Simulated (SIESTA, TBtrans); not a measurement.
# 1,2-ethanedithiolate between adatoms on two Pt(111) faces, 3 x 3 cell: electron transport, first of a series, part 2 of 2

How does the conductance change along a series of junctions, the first being 1,2-ethanedithiolate between adatoms on two Pt(111) faces, 3 x 3 cell? The current runs along the third cell vector; the first and last atoms are layers of the leads.

SIESTA 5.4.2 and TBtrans 5.4.2; PBEsol, numerical atomic orbitals (SZP), PseudoDojo norm-conserving files converted to PSML; Green functions with half-infinite leads (the session's first sound run).

So far, conductance (G₀): step 4 (T(E) at 0 V, 82 atoms, case carbon atoms 2) 0.170; step 6 (88 atoms, case carbon atoms 4) 0.207. Also open channels of the lead: step 4 16.2.

### Step 7. Self-consistent junction, 0 V, 94 atoms, case carbon atoms 6

This step: PBEsol, numerical atomic orbitals (SZP), PseudoDojo norm-conserving files converted to PSML; periodic run of the junction (SIESTA 5.4.2).

System of this step: 1,6-hexanedithiolate between adatoms on two Pt(111) faces, 3 x 3 cell. The cell holds 94 atoms: 74 Pt, 2 S, 12 H and 6 C. Cell: a = 8.422 Å, b = 8.422 Å, c = 32.776 Å, α = 90.0°, β = 90.0°, γ = 60.0°. Regions: left electrode layer, 27 atoms (27 Pt); scattering region, 40 atoms (20 Pt, 2 S, 12 H and 6 C); right electrode layer, 27 atoms (27 Pt). The structure's axis is c.

Changed here: carbon atoms 6.

Contents of DEV.fdf:

```
SystemLabel DEV
NumberOfAtoms 94
NumberOfSpecies 4
%block ChemicalSpeciesLabel
  1 78 Pt
  2 16 S
  3 1 H
  4 6 C
%endblock ChemicalSpeciesLabel
LatticeConstant 1.0 Ang
%block LatticeVectors
  8.421642 0.000000 0.000000
  4.210821 7.293356 0.000000
  0.000000 0.000000 32.775552
%endblock LatticeVectors
AtomicCoordinatesFormat Ang
%block AtomicCoordinatesAndAtomicSpecies
  0.000000 0.000000 1.146040 1
  1.403607 2.431119 1.146040 1
  2.807214 4.862237 1.146040 1
  2.807214 0.000000 1.146040 1
  4.210821 2.431119 1.146040 1
  5.614428 4.862237 1.146040 1
  5.614428 0.000000 1.146040 1
  7.018035 2.431119 1.146040 1
  8.421642 4.862237 1.146040 1
  1.403607 0.810373 3.438121 1
  2.807214 3.241491 3.438121 1
  4.210821 5.672610 3.438121 1
  4.210821 0.810373 3.438121 1
  5.614428 3.241491 3.438121 1
  7.018035 5.672610 3.438121 1
  7.018035 0.810373 3.438121 1
  8.421642 3.241491 3.438121 1
  9.825249 5.672610 3.438121 1
  2.807214 1.620746 5.730201 1
  4.210821 4.051864 5.730201 1
  5.614428 6.482983 5.730201 1
  5.614428 1.620746 5.730201 1
  7.018035 4.051864 5.730201 1
  8.421642 6.482983 5.730201 1
  8.421642 1.620746 5.730201 1
  9.825249 4.051864 5.730201 1
  11.228856 6.482983 5.730201 1
  4.210821 2.431119 7.793074 1
  5.382332 2.962692 9.759650 2
  3.658694 3.740667 11.234587 3
[... 58 atom lines left out ...]
  5.614428 1.620746 31.629512 1
  7.018035 4.051864 31.629512 1
  8.421642 6.482983 31.629512 1
  8.421642 1.620746 31.629512 1
  9.825249 4.051864 31.629512 1
  11.228856 6.482983 31.629512 1
%endblock AtomicCoordinatesAndAtomicSpecies
XC.Functional GGA
XC.Authors PBEsol
PAO.BasisSize SZP
PAO.EnergyShift 0.01 Ry
PAO.SplitNorm 0.15
Mesh.Cutoff 300 Ry
ElectronicTemperature 300 K
Spin non-polarized
MaxSCFIterations 200
SCF.MustConverge true
SCF.DM.Tolerance 0.0001
SCF.H.Tolerance 0.001 eV
SCF.Mixer.Method Pulay
SCF.Mixer.Weight 0.05
SCF.Mixer.History 10
WriteMullikenPop 1
%block kgrid.MonkhorstPack
  4 0 0 0.0
  0 4 0 0.0
  0 0 2 0.0
%endblock kgrid.MonkhorstPack
%block TS.Elecs
  Left
  Right
%endblock TS.Elecs
%block TS.Elec.Left
  HS ELEC.TSHS
  chemical-potential Left
  semi-inf-direction -A3
  electrode-position 1
  bulk false
  Eta 0.0001 eV
  Out-of-core true
  tbt.Out-of-core false
%endblock TS.Elec.Left
%block TS.Elec.Right
  HS ELEC.TSHS
  chemical-potential Right
  semi-inf-direction +A3
  electrode-position end -1
  bulk false
  Eta 0.0001 eV
  Out-of-core true
  tbt.Out-of-core false
%endblock TS.Elec.Right
%block TS.ChemPots
  Left
  Right
%endblock TS.ChemPots
%block TS.ChemPot.Left
  mu V/2
  contour.eq
    begin
      C-Left
      T-Left
    end
%endblock TS.ChemPot.Left
%block TS.Contour.C-Left
  part circle
  from -120.0 eV + V/2 to -10 kT + V/2
  points 40
  method g-legendre
%endblock TS.Contour.C-Left
%block TS.Contour.T-Left
  part tail
  from prev to inf
  points 10
  method g-fermi
%endblock TS.Contour.T-Left
%block TS.ChemPot.Right
  mu -V/2
  contour.eq
    begin
      C-Right
      T-Right
    end
%endblock TS.ChemPot.Right
%block TS.Contour.C-Right
  part circle
  from -120.0 eV - V/2 to -10 kT - V/2
  points 40
  method g-legendre
%endblock TS.Contour.C-Right
%block TS.Contour.T-Right
  part tail
  from prev to inf
  points 10
  method g-fermi
%endblock TS.Contour.T-Right
TS.Elecs.Neglect.Principal true
TS.Contours.Eq.Pole 2.5 eV
%block TS.Contours.nEq
  neq
%endblock TS.Contours.nEq
%block TS.Contour.nEq.neq
  part line
  from -|V|/2 - 5 kT to |V|/2 + 5 kT
  delta 0.02 eV
  method mid-rule
%endblock TS.Contour.nEq.neq
SaveElectrostaticPotential true
DM.UseSaveDM true
SolutionMethod diagon
TS.HS.Save true
```

Atom lines that are left out differ too.

On the command line:

```
$ OMP_NUM_THREADS=1 mpirun -n 4 siesta DEV.fdf > s2.scf0.out
```

It took 23 min on 4 MPI ranks of Arm Neoverse V1, shared host; peak memory 1.6 GiB.

The largest force on an atom between the electrode layers is 2.8 eV/Å, so this geometry lies well off its minimum at this level.

### Step 8. Transmission at zero bias, 94 atoms, case carbon atoms 6

This step: PBEsol, numerical atomic orbitals (SZP), PseudoDojo norm-conserving files converted to PSML; Hamiltonian of the periodic cell between leads' self-energies (TBtrans 5.4.2).

Contents of TBT.fdf:

```
TS.Voltage 0 eV
TBT.HS DEV.TSHS
%block TBT.k
  4 0 0 0.0
  0 4 0 0.0
  0 0 1 0.0
%endblock TBT.k
%block TBT.Contour.line
  from -1.02 eV to 1.02 eV
  delta 0.04 eV
  method mid-rule
%endblock TBT.Contour.line
TBT.T.Bulk true
TBT.DOS.Gf true
TBT.T.Eig 3
TBT.Elecs.Eta 0.0001 eV
%include DEV.fdf
```

On the command line:

```
$ OMP_NUM_THREADS=1 mpirun -n 4 tbtrans TBT.fdf > s2.tbt0.out
```

Elapsed: 9.5 min, on 4 MPI ranks; peak memory 0.42 GiB.

One spin. Transmission against energy, zero at the Fermi level:

| energy (eV) | transmission |
| --- | --- |
| -1.000 | 0.00417 |
| -0.920 | 0.00451 |
| -0.800 | 0.00613 |
| -0.720 | 0.00449 |
| -0.600 | 0.00444 |
| -0.520 | 0.00425 |
| -0.440 | 0.00558 |
| -0.320 | 0.00812 |
| -0.240 | 0.0115 |
| -0.160 | 0.0185 |
| -0.080 | 0.0265 |
| -0.040 | 0.0235 |
| 0.000 | 0.0185 |
| 0.040 | 0.0138 |
| 0.160 | 0.00475 |
| 0.240 | 0.00340 |
| 0.320 | 0.00192 |
| 0.440 | 9.5e-4 |
| 0.520 | 9.7e-4 |
| 0.600 | 0.00133 |
| 0.720 | 8.7e-4 |
| 0.800 | 5.5e-4 |
| 0.920 | 4.2e-4 |
| 1.000 | 3.7e-4 |

The conductance is 0.0181 G0, 0.11 times that of the case carbon atoms 2. At the Fermi level one eigenchannel carries it, with T = 0.018 (means over the transverse mesh).

### Step 9. Self-consistent junction, 0 V, 100 atoms, case carbon atoms 8

This step: PBEsol, numerical atomic orbitals (SZP), PseudoDojo norm-conserving files converted to PSML; periodic run of the junction (SIESTA 5.4.2).

System of this step: 1,8-octanedithiolate between adatoms on two Pt(111) faces, 3 x 3 cell. The cell holds 100 atoms: 74 Pt, 2 S, 16 H and 8 C. Its edges and angles: a = 8.422 Å, b = 8.422 Å, c = 34.904 Å, α = 90.0°, β = 90.0°, γ = 60.0°. Regions: left electrode layer, 27 atoms (27 Pt); scattering region, 46 atoms (20 Pt, 2 S, 16 H and 8 C); right electrode layer, 27 atoms (27 Pt). The structure's axis is c.

Changed here: carbon atoms 8.

DEV.fdf, as its differences from that of step 7:

```diff
@@ -1,3 +1,3 @@
 SystemLabel DEV
-NumberOfAtoms 94
+NumberOfAtoms 100
 NumberOfSpecies 4
@@ -13,3 +13,3 @@
   4.210821 7.293356 0.000000
-  0.000000 0.000000 32.775552
+  0.000000 0.000000 34.903914
 %endblock LatticeVectors
@@ -45,11 +45,11 @@
   4.210821 2.431119 7.793074 1
-  5.382332 2.962692 9.759650 2
-  3.658694 3.740667 11.234587 3
-[... 58 atom lines left out ...]
-  5.614428 1.620746 31.629512 1
-  7.018035 4.051864 31.629512 1
-  8.421642 6.482983 31.629512 1
-  8.421642 1.620746 31.629512 1
-  9.825249 4.051864 31.629512 1
-  11.228856 6.482983 31.629512 1
+  2.557929 2.299848 9.458336 2
+  3.232983 0.589957 10.999211 3
+[... 64 atom lines left out ...]
+  5.614428 1.620746 33.757874 1
+  7.018035 4.051864 33.757874 1
+  8.421642 6.482983 33.757874 1
+  8.421642 1.620746 33.757874 1
+  9.825249 4.051864 33.757874 1
+  11.228856 6.482983 33.757874 1
 %endblock AtomicCoordinatesAndAtomicSpecies
```

Atom lines that are left out differ too.

On the command line:

```
$ OMP_NUM_THREADS=1 mpirun -n 4 siesta DEV.fdf > s3.scf0.out
```

Elapsed: 24 min, on 4 MPI ranks; peak memory 1.6 GiB.

The largest force on an atom between the electrode layers is 2.7 eV/Å, so this geometry lies well off its minimum at this level.

### Step 10. T(E) at 0 V, 100 atoms, case carbon atoms 8

This step: PBEsol, numerical atomic orbitals (SZP), PseudoDojo norm-conserving files converted to PSML; Hamiltonian of the periodic cell between leads' self-energies (TBtrans 5.4.2).

TBT.fdf is that of step 8.

On the command line:

```
$ OMP_NUM_THREADS=1 mpirun -n 4 tbtrans TBT.fdf > s3.tbt0.out
```

The job ended after 9.5 min (4 MPI ranks; peak memory 0.43 GiB).

One spin. The transmission by energy, zero at the Fermi level:

| energy (eV) | transmission |
| --- | --- |
| -1.000 | 0.00205 |
| -0.920 | 0.00256 |
| -0.880 | 0.00243 |
| -0.800 | 0.00413 |
| -0.720 | 0.00360 |
| -0.640 | 0.00517 |
| -0.600 | 0.00745 |
| -0.520 | 0.0102 |
| -0.440 | 0.0169 |
| -0.360 | 0.0194 |
| -0.320 | 0.0189 |
| -0.240 | 0.0198 |
| -0.160 | 0.0150 |
| -0.120 | 0.0130 |
| -0.040 | 0.00654 |
| 0.000 | 0.00481 |
| 0.040 | 0.00354 |
| 0.120 | 0.00155 |
| 0.160 | 0.00106 |
| 0.240 | 6.1e-4 |
| 0.320 | 1.8e-4 |
| 0.360 | 1.1e-4 |
| 0.440 | 4.9e-5 |
| 0.520 | 4.1e-5 |
| 0.600 | 4.1e-5 |
| 0.640 | 3.8e-5 |
| 0.720 | 2.8e-5 |
| 0.800 | 2.0e-5 |
| 0.880 | 1.6e-5 |
| 0.920 | 1.5e-5 |
| 1.000 | 1.3e-5 |

The conductance is 0.00524 G0, 0.031 times that of the case carbon atoms 2. At the Fermi level one eigenchannel carries it, with T = 0.0048 (means over the transverse mesh). The thermopower is positive, since T(E) falls through the Fermi level. By hand: Mott's formula S = −(π²k²T/3e) d ln T/dE has the factor 7.33 µV/K × eV at 300 K; T(−0.05 eV) = 0.007574 and T(+0.05 eV) = 0.003249 give a slope of -8.46 per eV and S ≈ 62.0 µV/K, against 63.5 from the full integral.

### Step 11. Comparing the runs

Results by setting:

| case | conductance (G₀) |
| --- | --- |
| carbon atoms 2 | 0.1701 |
| carbon atoms 4 | 0.2075 |
| carbon atoms 6 | 0.01805 |
| carbon atoms 8 | 0.005236 |

The runs together. The transmission by energy, zero at the Fermi level:

| energy (eV) | carbon atoms 2 | carbon atoms 4 | carbon atoms 6 | carbon atoms 8 |
| --- | --- | --- | --- | --- |
| -1.000 | 1.06 | 0.0537 | 0.00417 | 0.00205 |
| -0.920 | 0.814 | 0.0586 | 0.00451 | 0.00256 |
| -0.840 | 0.656 | 0.0565 | 0.00399 | 0.00279 |
| -0.760 | 0.728 | 0.0879 | 0.00451 | 0.00362 |
| -0.720 | 0.790 | 0.0795 | 0.00449 | 0.00360 |
| -0.680 | 0.727 | 0.0925 | 0.00408 | 0.00469 |
| -0.600 | 0.539 | 0.151 | 0.00444 | 0.00745 |
| -0.520 | 0.424 | 0.187 | 0.00425 | 0.0102 |
| -0.440 | 0.413 | 0.281 | 0.00558 | 0.0169 |
| -0.360 | 0.414 | 0.412 | 0.00682 | 0.0194 |
| -0.280 | 0.319 | 0.549 | 0.00939 | 0.0197 |
| -0.200 | 0.235 | 0.612 | 0.0153 | 0.0187 |
| -0.120 | 0.184 | 0.529 | 0.0199 | 0.0130 |
| -0.040 | 0.169 | 0.249 | 0.0235 | 0.00654 |
| 0.000 | 0.166 | 0.188 | 0.0185 | 0.00481 |
| 0.040 | 0.173 | 0.140 | 0.0138 | 0.00354 |
| 0.120 | 0.161 | 0.0810 | 0.00622 | 0.00155 |
| 0.200 | 0.171 | 0.0435 | 0.00375 | 7.0e-4 |
| 0.280 | 0.214 | 0.0229 | 0.00255 | 3.1e-4 |
| 0.360 | 0.120 | 0.00879 | 0.00152 | 1.1e-4 |
| 0.440 | 0.0466 | 0.00382 | 9.5e-4 | 4.9e-5 |
| 0.520 | 0.0377 | 0.00296 | 9.7e-4 | 4.1e-5 |
| 0.600 | 0.0594 | 0.00249 | 0.00133 | 4.1e-5 |
| 0.680 | 0.0258 | 0.00195 | 0.00123 | 3.3e-5 |
| 0.760 | 0.0111 | 0.00131 | 6.6e-4 | 2.3e-5 |
| 0.840 | 0.00904 | 9.9e-4 | 4.9e-4 | 1.7e-5 |
| 0.920 | 0.00772 | 8.0e-4 | 4.2e-4 | 1.5e-5 |
| 1.000 | 0.00675 | 6.9e-4 | 3.7e-4 | 1.3e-5 |

### Step 12. The series

This step: conductance over a series of junctions (SIESTA post-processed).

The members are gathered to read the trend.

The conductance by carbon atoms:

| carbon atoms | conductance (G0 = 2e²/h, a cell) |
| --- | --- |
| 2.00 | 0.170 |
| 4.00 | 0.207 |
| 6.00 | 0.0181 |
| 8.00 | 0.00524 |

### Step 13. Outcome

```yaml
conductance_carbon_atoms_2: 0.170 G₀
conductance_carbon_atoms_8: 0.00524 G₀
```

What this shows: The conductance goes from 0.170 to 0.00524 G0 as the number of carbon atoms goes from 2 to 8, not monotonically: its largest value, 0.207 G0, lies at 4 and its least, 0.00524 G0, at 8. Past the first member it decays as exp(−βx) with β = 0.920 per carbon atom, though the points scatter about that line. By hand from the second and last members: ln(0.207 / 0.00524) / (8 − 4) = 0.920. The geometry stands as built, unrelaxed; at zero bias the first case bears forces up to 2.8 eV/Å on atoms away from the electrode layers. Semilocal functionals misplace molecular levels, as a rule towards the Fermi level. The lower face lies in the electrode layer itself, so the junction's own Hamiltonian is kept there and the leads enter by their self-energies alone. The transverse mesh and the energy step were not refined, so the conductance is not shown to be converged. Spin-orbit coupling is left out. Of the session's 16 records, 6 are not shown: repeated electrode runs and relaxations, cycles of the same form as earlier ones, some side tests of settings, or summaries that rest on unsound runs.

[Logs are printed without paths, hosts, clocks, repeated set-up lines and the standing remarks that a program may print on its own settings, such as how far it seeks lower states.]

[Hosts, paths, dates, database ids (printed as entryN), source tags and the programs' standing remarks are cut or masked in the printed files.]
